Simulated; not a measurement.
# Electron–phonon scattering in CuPd in the L11 ordering

Question: is the lattice of CuPd in the L11 ordering stable, and if so, what are its coupling constant and resistivity?

Program: an electronic-structure code. Level of theory: DFT PBEsol, scalar-relativistic, plane waves, PAW. Results are calculated unless marked as measured.

Report form: the programs' logs are mostly left out.

The structure was built from a prototype and need not be the compound's stable phase.

**1. Set-up**

Symmetry: R-3m, No. 166, trigonal system. Conventional cell: a = 2.655 Å, b = 2.655 Å, c = 13.008 Å, α = 90.00°, β = 90.00°, γ = 120.00°. Cu has 6 Cu at 2.66 Å and 6 Pd at 2.66 Å nearest. Nearest to Pd lie 6 Cu at 2.66 Å and 6 Pd at 2.66 Å. Farther neighbours are not listed.

Structure file:

```cif
data_structure
_symmetry_space_group_name_H-M 'R-3m:H'
_symmetry_Int_Tables_number 166
_cell_length_a 2.6553
_cell_length_b 2.6553
_cell_length_c 13.0085
_cell_angle_alpha 90.000
_cell_angle_beta 90.000
_cell_angle_gamma 120.000
_cell_volume 79.43
loop_
_atom_site_label
_atom_site_type_symbol
_atom_site_symmetry_multiplicity
_atom_site_Wyckoff_symbol
_atom_site_fract_x
_atom_site_fract_y
_atom_site_fract_z
_atom_site_occupancy
Cu1 Cu 3 a 0.00000 0.00000 0.00000 1
Pd1 Pd 3 b 0.66667 0.33333 0.83333 1
```

**2. Relaxing cell and atoms**

Lattice constant and positions set the bands and the force constants, so the cell is relaxed first.

Input file input.yaml:

```yaml
crystal:
  lattice:
    - [3.75522, 1.87761, 1.87761]
    - [1.87761, 3.75522, 1.87761]
    - [1.87761, 1.87761, 3.75522]
  atoms:
    - { symbol: Cu, position: [0.0, 0.0, 0.0] }
    - { symbol: Pd, position: [0.5, 0.5, 0.5] }
kpoints:
  mp_grid: { grid: [12, 12, 12] }
hamiltonian:
  xc: pbesol
scf:
  occupations: { method: gaussian, width: 0.1 }
output:
  forces: true
  stress: true
  eigenvalues: true
  write_density: true
  write_potential: true
  elf: true
  volumetric_format: npy
relax:
  adjacent_minimum: "off"
  f_tol: 0.005
  max_steps: 80
  cell: { stress_tol: 0.05 }
```

On the command line:

```sh
dft run input.yaml --threads 4 --pin off --max-ram 8192MiB --backend cpu --events-out ev --progress --plain --runs-dir out
```

Elapsed: 9.8 s, on 4 threads of Arm Neoverse V2, shared host; peak memory 0.41 GiB.

Step by step:

```
step  energy less that of the first step (eV)  largest force component (eV/Å)  pressure (GPa)  volume (Å³)
   1                                   0.0000                          0.0000           -1.68        26.48
   2                                  -0.0119                          0.0000           -0.10        26.22
   3                                  -0.0142                          0.0000           -0.33        26.25
   4                                  -0.0143                          0.0000            0.16        26.18
   5                                  -0.0143                          0.0000            0.00        26.21
  6*                                  -0.0141                          0.0000            0.01        26.21
```

Relaxation steps marked * repeat the geometry before them on a plane-wave basis chosen anew for their cell, so energy and pressure can jump there.

The run keeps the 12 symmetry operations that it works with, so distortions that break them were not tested.

```
conventional cell, symmetrised  before   after  change
                         a (Å)   2.655   2.678  +0.9 %
                         b (Å)   2.655   2.678  +0.9 %
                         c (Å)  13.008  12.654  -2.7 %
              volume (Å³/atom)   13.24   13.10  -1.0 %
```

The relaxed structure:

```cif
data_structure
_symmetry_space_group_name_H-M 'P 1'
_symmetry_Int_Tables_number 1
_cell_length_a 4.4925
_cell_length_b 4.4925
_cell_length_c 4.4925
_cell_angle_alpha 34.687
_cell_angle_beta 34.687
_cell_angle_gamma 34.687
_cell_volume 26.21
loop_
_atom_site_label
_atom_site_type_symbol
_atom_site_fract_x
_atom_site_fract_y
_atom_site_fract_z
_atom_site_occupancy
Cu1 Cu 0.00000 0.00000 0.00000 1
Pd2 Pd 0.50000 0.50000 0.50000 1
```

This step gave:

| Item | Value |
| --- | --- |
| pressure | 0.007904 GPa |
| volume per atom | 13.10 Å³ |
| metallic on mesh | yes |
| gap on the k-mesh | 0 eV |

ELF in the ac plane of the conventional cell at fractional y = 0.000, with atoms of Cu and Pd within 0.2 Å of it. It is the smooth field of the valence electrons, not physical close to the nuclei.

Ten even steps from '0' (0.16) to '9' (0.75), each cell a mean:
```
6641000000000136
0000000010000000
1110011111110011
1100123444321001
0000122333221000
0000001111100000
0000000000000000
0000000000000000
1110000000000011
1111000000000111
4443210000112344
3356531000135653
4455431000124554
3332110000011233
1111000000000111
1100000000000001
0000000000000000
0000000000000000
0000011111110000
1000123343321001
1110122333221011
0000001111100000
1100000000000001
9852000000000258
```
Columns run along a (2.7 Å), rows up along c (12.7 Å), edges of the conventional cell, whose origin can differ from the input's. Atoms in or near the plane, at fractional coordinates: Cu at (0.00, 0.00), Pd at (0.00, 0.50).

Valence density in the ac plane of the conventional cell at fractional y = 0.000, with atoms of Cu and Pd within 0.2 Å of it. It is the smooth field of the valence electrons, not physical close to the nuclei.

Ten steps, logarithmic in the rise over the least value, from '0' (0 e/Å³) to '9' (47 e/Å³), each cell a mean:
```
8864210000012468
2211000000000112
0000001111100000
0000112333211000
0000112222211000
0000000111000000
0000000000000000
0000011222110000
0000001111100000
0000000000000000
4443210000012344
7765421000124567
6665321000123566
3321100000001123
0000000000000000
0000011222110000
0000001111100000
0000000000000000
0000001111100000
0000112333221000
0000112222211000
0000000000000000
4432100000001234
9975310000013579
```
Columns run along a (2.7 Å), rows up along c (12.7 Å), edges of the conventional cell, whose origin can differ from the input's. Atoms in or near the plane, at fractional coordinates: Cu at (0.00, 0.00), Pd at (0.00, 0.50).

Electrostatic potential energy in the ac plane of the conventional cell at fractional y = 0.000, with atoms of Cu and Pd within 0.2 Å of it. With pseudopotentials it is smooth inside the atoms' cores, unlike the true potential.

Ten even steps from '0' (-35 eV) to '9' (22 eV), each cell a mean:
```
0012579999975210
6778999999999877
9999998888899999
9999876555678999
9999876656678999
9999999989999999
9999999888999999
9999987666789999
9999987777789999
9999999999999999
3346789999987643
0001368999863100
0002468999864200
5667899999998766
9999999989999999
9999987666789999
9999987777789999
9999999999999999
9999998888899999
9999876555678999
9999876656678999
9999999999999999
4456899999998654
0001478999874100
```
Columns run along a (2.7 Å; values clipped at the 3rd and 97th percentile), rows up along c (12.7 Å), edges of the conventional cell, whose origin can differ from the input's. Atoms in or near the plane, at fractional coordinates: Cu at (0.00, 0.00), Pd at (0.00, 0.50).

The largest force is now zero by symmetry and the largest stress component 0.0082 GPa.

**3. Relaxing tightly for phonons**

No force is left; the cell is relaxed once more with another smearing and tight thresholds.

Input file input.yaml:

```yaml
crystal:
  lattice:
    - [3.6978732959, 1.8039331443, 1.8039331443]
    - [1.8039331443, 3.6978732959, 1.8039331443]
    - [1.8039331443, 1.8039331443, 3.6978732959]
  atoms:
    - { symbol: Cu, position: [0.0, 0.0, 0.0] }
    - { symbol: Pd, position: [0.5, 0.5, 0.5] }
kpoints:
  mp_grid: { grid: [12, 12, 12] }
hamiltonian:
  xc: pbesol
scf:
  occupations: { method: methfessel_paxton, width: 0.2 }
output:
  forces: true
  stress: true
  eigenvalues: true
relax:
  adjacent_minimum: "off"
  f_tol: 0.001
  max_steps: 60
  cell: { stress_tol: 0.01 }
```

Run time: 7.2 s. Hardware: 4 threads; peak memory 0.41 GiB; 26 s of CPU time.

Little changed from the start: no atom moved by 0.005 Å and no cell edge by 0.1 %.

Numbers from this step:

* pressure: 0.002656 GPa

The largest force is now zero by symmetry and the largest stress component 0.0027 GPa, small enough for phonons.

**4. Lattice stability: q 2×2×2, k 8×8×8**

Couplings are defined for a stable lattice alone, so phonons come first.

Input file input.yaml:

```yaml
crystal:
  lattice:
    - [3.6984361879, 1.8048797508, 1.8048797508]
    - [1.8048797508, 3.6984361879, 1.8048797508]
    - [1.8048797508, 1.8048797508, 3.6984361879]
  atoms:
    - { symbol: Cu, position: [0.0, 0.0, 0.0] }
    - { symbol: Pd, position: [0.5, 0.5, 0.5] }
kpoints:
  mp_grid: { grid: [8, 8, 8] }
hamiltonian:
  xc: pbesol
scf:
  occupations: { method: methfessel_paxton, width: 0.2 }
output:
  eigenvalues: true
phonons:
  method: dfpt
  qmesh: [2, 2, 2]
  temperatures: { t_max: 1000, t_step: 50 }
  qpath:
    path:
      - [[0.0, 0.0, 0.0], [0.5, 0.5, 0.5], [0.81095566, 0.18904434, 0.5]]
      - [[0.5, -0.18904434, 0.18904434], [0.5, 0.0, 0.0], [0.0, 0.0, 0.0], [0.34452217, -0.34452217, 0.0]]
      - [[0.65547783, 0.0, 0.34452217], [0.5, 0.0, 0.5], [0.0, 0.0, 0.0]]
    npoints: 10
```

The job ended after 52 s (4 threads; peak memory 0.74 GiB; 3.3 min of CPU time).

Numbers from this step:

```
zero point energy                                                              : 0.05927 eV/cell
share of imaginary modes in the plain interpolation between solved wavevectors : 0
highest frequency, solved or plainly interpolated                              : 263.3 cm⁻¹
Debye temperature (second moment)                                              : 312 K
```

Solved on the 2×2×2 mesh alone; all other wavevectors are interpolated. Phonon branches along the path, in cm⁻¹:

```
     point  branch 1  branch 2  branch 3  branch 4  branch 5  branch 6
         Γ         0         0         0       114       114       253
   halfway        44        44       101       108       108       240
         T        70        70        96        96       162       212
   halfway        95       110       139       162       186       226
        H2       102       146       179       188       215       245
jump to H0       102       146       179       188       215       245
   halfway       114       160       170       177       219       234
         L       129       149       162       171       207       241
   halfway        93        97       132       136       181       237
         Γ         0         0         0       114       114       253
   halfway        78       123       144       154       194       234
        S0       103       149       173       193       216       243
jump to S2       103       149       173       193       216       243
   halfway        92       122       167       190       209       258
         F        84       105       166       176       215       263
   halfway        72        80       146       146       177       239
         Γ         0         0         0       114       114       253
```

Lowest modes at the softest wavevector of the mesh. Modes at q = (0.500, 0.500, 0.500), with each element's share of the kinetic energy:

```
mode  frequency (cm⁻¹)  Cu %  Pd %
   1              70.0     0   100
   2              70.0     0   100
   3              96.0   100     0
   4              96.0   100     0
   5             161.8     0   100
   6             212.2   100     0
```

Displacements in mode 2 (70.0 cm⁻¹), the largest set to 1, in the home cell (x, y, z of the real part, then of the imaginary part):
```
Cu1  0.00  0.00  0.00  0.00  0.00  0.00
Pd2 -1.00  0.95  0.05 -0.04 -0.05  0.09
```

Displacements in mode 6 (212.2 cm⁻¹), the largest set to 1, in the home cell:
```
Cu1 1.00 1.00 1.00
Pd2 0.00 0.00 0.00
```

Among the solved wavevectors the lowest mode, translations apart, is 70 cm⁻¹, so these are real on this k mesh.

**5. Resistivity: q 2×2×2, k 8×8×8, scattering 12×12×12**

The cheapest meshes give a first estimate and the cost of a run.

Edit input.yaml of step 4 so:

```diff
@@ -26 +26,5 @@
     npoints: 10
+  electrical_resistivity:
+    mesh: [12, 12, 12]
+    temperatures: [20.0, 50.0, 77.0, 100.0, 150.0, 200.0, 300.0, 400.0, 600.0, 800.0]
+  electron_occupations: "off"
```

It took 2.1 min on 4 threads; peak memory 0.97 GiB; 8.1 min of CPU time.

This step gave:

- resistivity at 300 K: 2.781 μΩ cm, mean of the axes
- coupling constant λ: 0.119
- density of states at the Fermi level: 0.4291 states/eV a spin and cell
- log mean phonon energy ħω_log: 17.62 meV
- transport coupling constant λ_tr: 0.1139, 0.1139, 0.1139 (xx, yy, zz)
- Drude plasma energy: 6.495, 6.495, 6.495 eV (xx, yy, zz)
- resistivity times mean free path: 9.279, 9.279, 9.279 × 10⁻¹⁶ Ω m² (xx, yy, zz)
- second-moment phonon energy ħω₂: 19.99 meV, from the broadened α²F curve
- coupling λ by branch: 0.0235, 0.0162, 0.0216, 0.0231, 0.0221, 0.0125 (branches by rank of frequency)

The Eliashberg function α²F has structure finer than the step of the table below, so its rows give means over 1 meV, whole bins alone (the curve runs from 0.128 to 32.5 meV). Peaks (meV: height): α²F 12.4: 0.0503, 21.8: 0.116, 25.9: 0.0926, 29.5: 0.0694; α²F tr 12.4: 0.0602, 21.8: 0.101, 25.9: 0.0938, 29.5: 0.0703.

Eliashberg function α²F against phonon energy; means over each step:

```
phonon energy (meV)      α²F   α²F tr
                  1        0        0
                  2   4.6e-5   3.8e-6
                  3   2.3e-4   1.1e-4
                  4   8.3e-4   3.7e-4
                  5  0.00172   8.1e-4
                  6  0.00287  0.00145
                  7  0.00495  0.00294
                  8  0.00745  0.00526
                  9   0.0110  0.00861
                 10   0.0170   0.0157
                 11   0.0300   0.0330
                 12   0.0439   0.0516
                 13   0.0427   0.0491
                 14   0.0322   0.0333
                 15   0.0328   0.0313
                 16   0.0346   0.0321
                 17   0.0388   0.0362
                 18   0.0430   0.0411
                 19   0.0510   0.0490
                 20   0.0699   0.0637
                 21    0.106   0.0954
                 22   0.0996   0.0887
                 23   0.0715   0.0650
                 24   0.0430   0.0418
                 25   0.0390   0.0421
                 26   0.0734   0.0732
                 27   0.0403   0.0357
                 28   0.0201   0.0197
                 29   0.0578   0.0585
                 30   0.0595   0.0575
                 31   0.0382   0.0355
                 32   0.0128   0.0109
```

The crystal's axes do not lie along x, y and z, so these columns mix them; the principal values at 300 K are 2.57, 2.88 and 2.88 μΩ cm. Resistivity, by row:

```
T (K)  ρ_xx (μΩ cm)      ρ_yy      ρ_zz  ρ by Ziman's lowest order, mean  ρ by relaxation times, mean  within 2 % of the coarser mesh
   20      0.002433  0.002433  0.002433                         0.005828                      0.00289                              no
   50        0.1128    0.1128    0.1128                           0.1634                       0.1164                              no
   77          0.36      0.36      0.36                            0.451                       0.3651                              no
  100        0.6181    0.6181    0.6181                           0.7309                       0.6247                              no
  150         1.191     1.191     1.191                            1.345                        1.203                              no
  200         1.739     1.739     1.739                             1.94                        1.757                              no
  300         2.781     2.781     2.781                            3.093                        2.813                              no
  400         3.805     3.805     3.805                            4.245                        3.851                              no
  600         5.861     5.861     5.861                            6.601                         5.94                              no
  800           7.9       7.9       7.9                            9.005                        8.016                              no
```

The crystal's axes are tilted against x, y and z, so components by x, y and z mix them. By its own test the run is not converged in the mesh. λ = 0.119 and 2.78 μΩ cm at 300 K. The run's own test puts 24 % between its two finest meshes on the component of the resistivity at 300 K that moves most, so it is not converged. By the run's own test λ moves by 25 % between its two finest scattering meshes.

(Part 1 of 2 ends here.)

[Logs are printed without paths, hosts, clocks, repeated set-up lines and the standing remarks that a program may print on its own settings, such as how far it seeks lower states.]

[Hosts, paths, dates, database ids (printed as entryN), source tags and the programs' standing remarks are cut or masked in the printed files.]
